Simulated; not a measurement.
# Simulated STM of 2 layers of NaCl on Ag(100), part 3 of 3

Aim: Tersoff-Hamann images and vacuum spectra of 2 layers of NaCl on Ag(100).

Plane-wave DFT, PBE-D3(BJ), built-in PAW (the session's first sound run).

So far, work function, upper face (eV): step 2 (relaxing the slab) 3.48; step 3 (band densities for the images) 3.44.

**4. Varying the input**

Level of this step: plane-wave DFT, PBE-D3(BJ), built-in PAW; Tersoff-Hamann images.

A run with a changed input: it repeats the earlier run that gave the images with kpoints.mp_grid.grid from [16, 16, 1] to [4, 4, 1]; its output block differs too.

Contents of input.yaml:

```yaml
crystal:
  lattice:
    - [3.98808225, 0.0, 0.0]
    - [0.0, 3.98808225, 0.0]
    - [0.0, 0.0, 28.555]
  atoms:
    - { symbol: Ag, position: [0.0, 0.5, 0.2976711609] }
    - { symbol: Ag, position: [0.5, 0.0, 0.2976711609] }
    - { symbol: Ag, position: [0.0, 0.0, 0.3692873402] }
    - { symbol: Ag, position: [0.5, 0.5, 0.3692873402] }
    - { symbol: Ag, position: [0.0, 0.5, 0.4430779768] }
    - { symbol: Ag, position: [0.5, 0.0, 0.4430779768] }
    - { symbol: Ag, position: [0.0, 0.0, 0.5139625959] }
    - { symbol: Ag, position: [0.5, 0.5, 0.5190950933] }
    - { symbol: Cl, position: [0.5, 0.5, 0.6213345418] }
    - { symbol: Na, position: [0.0, 0.0, 0.6227928912] }
    - { symbol: Cl, position: [0.0, 0.0, 0.7212150912] }
    - { symbol: Na, position: [0.5, 0.5, 0.7174137163] }
kpoints:
  mp_grid: { grid: [4, 4, 1] }
hamiltonian:
  xc: pbe
  dispersion: d3bj
scf:
  occupations: { method: fermi_dirac, width: 0.05 }
  convergence: { dr2_threshold: 1.0e-09 }
  n_extra_bands: 25
efield:
  axis: 3
  dipole_correction: true
  ramp_position: 0.97
  ramp_width: 0.06
output:
  band_densities: [{ e_range: [-0.4, 0] }, { e_range: [0, 0.4] }]
  write_potential: true
  write_density: true
  volumetric_format: npy
```

On the command line:

```sh
$ dft run input.yaml --threads 4 --pin off --max-ram 6144MiB --backend cpu --events-out ev --progress --plain --runs-dir out
```

Numbers of over 12 decimals in the logs are rounded to 6 here.

Log:

```text
[...]
Crystal: 12 atoms, lattice volume = 454.162 Å³
Basis set: ecut = 420 eV, 8927 PW (Γ)
Bands: 117, of which v1, the nominal top of the filled ones, is band 92 counted from 1 (91 counted from 0)
Symmetry: 8 space group operations
[...]
k-points: 6 of 16
[...]
SCF iter   1: F=—  HF=-65865.945721 eV  |F-HF|=—  |Δ(HF+E_count)|=         —  Δρ=1.47e-3  dr2=1.96e-1  ethr=1.77e-3  p=0.023 e·Å  D=9.13e-3 V/Å  ΔV_dip=-0.26 eV  dr2_dipole=9.35e-2  V_vac-E_F(+/−)=3.82/4.08 eV  ⟨swp⟩=6.3  Hψ=2807  notcnv=0  defer=63
[...]
SCF iter  11: F=-65865.938890 eV  HF=-65865.938890 eV  |F-HF|=7.42e-10  |Δ(HF+E_count)|=   2.08e-9  Δρ=2.55e-7  dr2=3.52e-10  ethr=1.00e-12  p=0.069 e·Å  D=2.77e-2 V/Å  ΔV_dip=-0.79 eV  dr2_dipole=9.61e-12  V_vac-E_F(+/−)=3.25/4.04 eV  ⟨swp⟩=15.7  Hψ=3104  notcnv=0
SCF 1 converged in 11 iterations: F = -65865.938890 eV  dr2 = 3.52e-10
[...]
SCF converged after 11 iterations
Free energy (F): -65865.938890 eV
[...]
Internal energy: -65865.914210 eV  (E = F + TS)
E sigma→0 (E₀):  -65865.926550 eV
Entropy (-TS):   -0.024681 eV (-2.057 meV/atom)
Fermi energy:    4.353843 eV
Dipole field:    D = 0.027685 V/Å  (p = 0.069484 e·Å, saw-weighted, corrected)
Work function:   Φ+ = 3.2500 eV   Φ− = 4.0406 eV
[...]
--- Band table (eV; the first three rows and the last of 6) ---
  k-point 0: bands = [... 88 lower, 1.6084, 1.7443, 1.7920, 3.9261, 5.2344, 6.3437, 6.8512, 6.8512, ... 21 higher]
  k-point 1: bands = [... 88 lower, 1.3353, 1.3361, 2.5496, 3.9888, 4.7676, 5.5193, 6.4336, 7.0119, ... 21 higher]
  k-point 2: bands = [... 88 lower, 1.2383, 1.3286, 2.4485, 2.5698, 4.2335, 4.5236, 6.5213, 6.9723, ... 21 higher]
  k-point 5: bands = [... 88 lower, 3.8135, 3.8981, 3.8981, 3.9835, 4.3358, 4.3358, 4.3670, 4.3687, ... 21 higher]
--- Band densities, each state counted as filled ---
  window                                       electrons  max residual (eV)  cut levels
  e_range: [-0.4, 0]                            1.125000             2.6e-6           0
  e_range: [0, 0.4]                             1.000000             2.2e-5           0
```

The job ended after 10 s (4 threads of AMD EPYC 7B13 (Zen 3), shared host; peak memory 1.3 GiB; 39 s of CPU time).

```csv
quantity,this run,earlier run,difference
"work function, upper face (eV)",3.250,3.445,-0.19
"work function, lower face (eV)",4.041,4.266,-0.23
dipole along the normal (e·Å),0.06948,0.07220,-0.0027
decay constant at -0.4 V (Å⁻¹),1.062,0.9355,0.13
"corrugation at -0.4 V, setpoint from 2.5 Å (Å)",0.8290,0.2326,0.60
decay constant at +0.4 V (Å⁻¹),1.169,0.9252,0.24
"corrugation at +0.4 V, setpoint from 2.5 Å (Å)",0.9353,0.3311,0.60
```

What moves beyond 0.01 in its unit (for the dipole 0.5 % and 5e-5 e·Å, for corrugations under 0.1 Å a tenth of their size): corrugation at +0.4 V, setpoint from 2.5 Å (+0.604 Å), corrugation at -0.4 V, setpoint from 2.5 Å (+0.596 Å), decay constant at +0.4 V (+0.244 Å⁻¹), work function, lower face (-0.225 eV) and work function, upper face (-0.195 eV), among others.

The change shows in the results, which are not taken further.

**5. The same run with other settings: hamiltonian.xc = "r2scan"**

This step: plane-wave DFT, PBE-D3(BJ), built-in PAW; Tersoff-Hamann images, but for the change named below.

Another changed input: it repeats the earlier run that gave the images with hamiltonian.xc from pbe to r2scan; its output block differs too.

input.yaml, as its differences from that of step 4:

```diff
@@ -19,5 +19,5 @@
 kpoints:
-  mp_grid: { grid: [4, 4, 1] }
+  mp_grid: { grid: [16, 16, 1] }
 hamiltonian:
-  xc: pbe
+  xc: r2scan
   dispersion: d3bj
```

Log:

```text
Warning: the engine holds no damping parameters fitted to this dispersion correction and functional, so the run takes those fitted to r2scan beside the three-body term, which d3bj leaves out (hamiltonian.dispersion, under Limitations)
[...]
Crystal: 12 atoms, lattice volume = 454.162 Å³
Basis set: ecut = 500 eV, 11545 PW (Γ), exchange–correlation on 120×120×864 points (64 copies of the dense FFT grid, shifted against one another)
Bands: 117, of which v1, the nominal top of the filled ones, is band 92 counted from 1 (91 counted from 0)
Symmetry: 8 space group operations
[...]
k-points: 45 of 256
[...]
SCF iter   1: F=—  HF=-65983.968322 eV  |F-HF|=—  |Δ(HF+E_count)|=         —  Δρ=6.88e-3  dr2=3.06e-1  dr2_τ=9.13e-3  ethr=1.77e-3  p=0.023 e·Å  D=9.13e-3 V/Å  ΔV_dip=-0.26 eV  dr2_dipole=5.60e-2  V_vac-E_F(+/−)=4.01/4.27 eV  ⟨swp⟩=6.4  Hψ=21158  notcnv=0  defer=497
[...]
SCF iter  13: F=-65983.953035 eV  HF=-65983.953035 eV  |F-HF|=6.98e-10  |Δ(HF+E_count)|=  3.49e-10  Δρ=1.30e-7  dr2=3.74e-10  dr2_τ=4.27e-12  ethr=1.00e-12  p=0.076 e·Å  D=3.04e-2 V/Å  ΔV_dip=-0.87 eV  dr2_dipole=7.63e-11  V_vac-E_F(+/−)=3.34/4.20 eV  ⟨swp⟩=4.4  Hψ=14262  notcnv=0
SCF 1 converged in 13 iterations: F = -65983.953035 eV  dr2 = 3.74e-10
[...]
SCF converged after 13 iterations
an eigenvalue changed by more than its tolerance at an iteration that met the thresholds in force, so the SCF went on 2 times, its first undamped step at iteration 12: the last check found none over its tolerance
Free energy (F): -65983.953035 eV
[...]
Internal energy: -65983.934154 eV  (E = F + TS)
E sigma→0 (E₀):  -65983.943595 eV
Entropy (-TS):   -0.018881 eV (-1.573 meV/atom)
Fermi energy:    4.219988 eV
Dipole field:    D = 0.030425 V/Å  (p = 0.076362 e·Å, saw-weighted, corrected)
Work function:   Φ+ = 3.3361 eV   Φ− = 4.2049 eV
[...]
--- Band table (eV; the first three rows and the last of 45) ---
  k-point 0: bands = [... 88 lower, 1.4025, 1.4595, 1.4826, 3.9638, 5.3671, 6.7731, 7.0033, 7.0033, ... 21 higher]
  k-point 1: bands = [... 88 lower, 1.3581, 1.4359, 1.5704, 4.0249, 5.4553, 6.6729, 6.8263, 7.1106, ... 21 higher]
  k-point 2: bands = [... 88 lower, 1.2392, 1.3122, 1.8018, 4.2000, 5.7032, 5.9015, 6.9654, 7.4165, ... 21 higher]
  k-point 44: bands = [... 88 lower, 3.7648, 3.8647, 3.8647, 3.9399, 4.3440, 4.3440, 4.4054, 4.4172, ... 21 higher]
--- Band densities, each state counted as filled ---
  window                                       electrons  max residual (eV)  cut levels
  e_range: [-0.4, 0]                            0.828125             8.8e-7           0
  e_range: [0, 0.4]                             0.828125             2.8e-6           0
```

Elapsed: 3.2 min, on 4 threads; peak memory 4.2 GiB; 13 min of CPU time.

Numbers from this step:

```
energy at zero smearing        : -65983.9436 eV
work function, upper face      : 3.336 eV
work function, lower face      : 4.205 eV
dipole along the normal        : 0.07636 e·Å
decay constant at -0.4 V       : 0.9469 Å⁻¹
decay constant at +0.4 V       : 0.9387 Å⁻¹
step between the vacuum levels : -0.8688 eV
```

Tip height over the top atom over a1 and a2. Constant current at the density 2.232e-06 e/Å^3, sample bias -0.4 V.

Values in Å, 12 rows by 16 columns, each cell a mean:
```
2.64 2.63 2.61 2.58 2.54 2.50 2.47 2.45 2.45 2.46 2.49 2.52 2.56 2.59 2.62 2.63
2.61 2.60 2.58 2.56 2.52 2.49 2.46 2.45 2.44 2.45 2.48 2.51 2.54 2.57 2.59 2.61
2.57 2.56 2.54 2.52 2.50 2.47 2.45 2.44 2.44 2.44 2.46 2.48 2.51 2.53 2.55 2.56
2.52 2.51 2.50 2.49 2.47 2.45 2.44 2.43 2.43 2.43 2.44 2.46 2.48 2.49 2.51 2.52
2.47 2.47 2.46 2.45 2.44 2.44 2.43 2.43 2.43 2.43 2.43 2.44 2.45 2.46 2.47 2.47
2.45 2.45 2.44 2.44 2.43 2.43 2.43 2.43 2.43 2.43 2.43 2.43 2.44 2.44 2.45 2.45
2.46 2.45 2.45 2.44 2.44 2.43 2.43 2.43 2.43 2.43 2.43 2.43 2.44 2.45 2.45 2.46
2.49 2.48 2.48 2.46 2.45 2.44 2.43 2.43 2.43 2.43 2.44 2.45 2.46 2.47 2.48 2.49
2.54 2.53 2.52 2.50 2.48 2.46 2.44 2.43 2.43 2.44 2.45 2.47 2.49 2.51 2.53 2.54
2.59 2.58 2.56 2.54 2.51 2.48 2.46 2.44 2.44 2.45 2.47 2.49 2.52 2.55 2.57 2.58
2.62 2.61 2.59 2.57 2.53 2.50 2.47 2.45 2.44 2.46 2.48 2.51 2.55 2.58 2.61 2.62
2.64 2.63 2.61 2.58 2.54 2.51 2.47 2.45 2.45 2.46 2.49 2.52 2.56 2.59 2.62 2.64
```
Columns: a1 from 0 to 0.967; rows upwards: a2 from 0 to 0.967.

Tip height over the top atom over a1 and a2. Constant current at the density 2.247e-06 e/Å^3, sample bias +0.4 V.

Ten even steps from '0' (2.37 Å) to '9' (2.69 Å), each cell a mean:
```
999988766543221112234566788999
999988765443211111234456788999
988887665432211111223456678888
887776654332111111123345667778
777665544322111011122344556677
665554433221100000112233445556
444443322211000000011222334444
333332221110000000001112223333
222222111000000000000011122222
111111110000000000000001111111
111111100000000000000000111111
111111100000000000000000111111
222221111000000000000011112222
333322211100000000000111222333
444433322111000000011122333444
555544433221100000112233444555
666665543322110001122334556666
777776554332111111123345567777
888877655432211111223455677888
999887765443211111234456778899
999988765543221112234556788999
999988766543221112234566788999
```
Columns: a1 from 0 to 0.967; rows upwards: a2 from 0 to 0.967.

| quantity | this run | earlier run | difference |
| --- | --- | --- | --- |
| work function, upper face (eV) | 3.336 | 3.445 | -0.11 |
| work function, lower face (eV) | 4.205 | 4.266 | -0.061 |
| dipole along the normal (e·Å) | 0.07636 | 0.07220 | 0.0042 |
| decay constant at -0.4 V (Å⁻¹) | 0.9469 | 0.9355 | 0.011 |
| corrugation at -0.4 V, setpoint from 2.5 Å (Å) | 0.2188 | 0.2326 | -0.014 |
| decay constant at +0.4 V (Å⁻¹) | 0.9387 | 0.9252 | 0.014 |
| corrugation at +0.4 V, setpoint from 2.5 Å (Å) | 0.3209 | 0.3311 | -0.010 |

What moves beyond 0.01 in its unit (for the dipole 0.5 % and 5e-5 e·Å, for corrugations under 0.1 Å a tenth of their size): dipole along the normal (+0.00416 e·Å), work function, upper face (-0.109 eV), work function, lower face (-0.0612 eV), corrugation at -0.4 V, setpoint from 2.5 Å (-0.0139 Å) and decay constant at +0.4 V (+0.0136 Å⁻¹), among others.

**6. What came out**

```
work function                                                          : 3.44 eV
filled states, sample bias -0.05 V, setpoint the mean density at 2.5 Å : corrugation 0.26 Å, highest over Cl
filled states, sample bias -0.05 V, setpoint the mean density at 4 Å   : corrugation 0.095 Å, highest over Cl
filled states, sample bias -0.4 V, setpoint the mean density at 2.5 Å  : corrugation 0.23 Å, highest over Cl
filled states, sample bias -0.4 V, setpoint the mean density at 4 Å    : corrugation 0.080 Å, highest over Cl
filled states, sample bias -1.2 V, setpoint the mean density at 2.5 Å  : corrugation 0.27 Å, highest over Cl
filled states, sample bias -1.2 V, setpoint the mean density at 4 Å    : corrugation 0.088 Å, highest over Cl
empty states, sample bias +0.05 V, setpoint the mean density at 2.5 Å  : corrugation 0.29 Å, highest over Cl
empty states, sample bias +0.05 V, setpoint the mean density at 4 Å    : corrugation 0.11 Å, highest over Cl
empty states, sample bias +0.4 V, setpoint the mean density at 2.5 Å   : corrugation 0.33 Å, highest over Cl
empty states, sample bias +0.4 V, setpoint the mean density at 4 Å     : corrugation 0.13 Å, highest over Cl
empty states, sample bias +1.2 V, setpoint the mean density at 2.5 Å   : corrugation 0.19 Å, highest over Cl
empty states, sample bias +1.2 V, setpoint the mean density at 4 Å     : corrugation 0.064 Å, highest over Cl
```

What this shows: The bright spots lie over Cl in the filled states and over Cl in the empty states, with corrugations from 0.064 to 0.33 Å. Between 3 and 5 Å the density falls as exp(−2κz) with κ from 0.77 to 0.94 Å⁻¹, so the current drops by a factor of 4.7 to 6.6 per ångström. Windows of 0.1 eV or less hold few states of the mesh, so their images are sensitive to sampling. The Tersoff-Hamann model takes an s-wave tip and leaves out forces between tip and sample. Images nearer than 3 Å are at the edge of what it can describe. The metal is strained in the plane to fit the layer, and one registry was run. Spin-orbit coupling is left out, which matters for the bands of elements this heavy.

[Logs are printed without paths, hosts, clocks, repeated set-up lines and the standing remarks that a program may print on its own settings, such as how far it seeks lower states.]

[Hosts, paths, dates, database ids (printed as entryN), source tags and the programs' standing remarks are cut or masked in the printed files.]
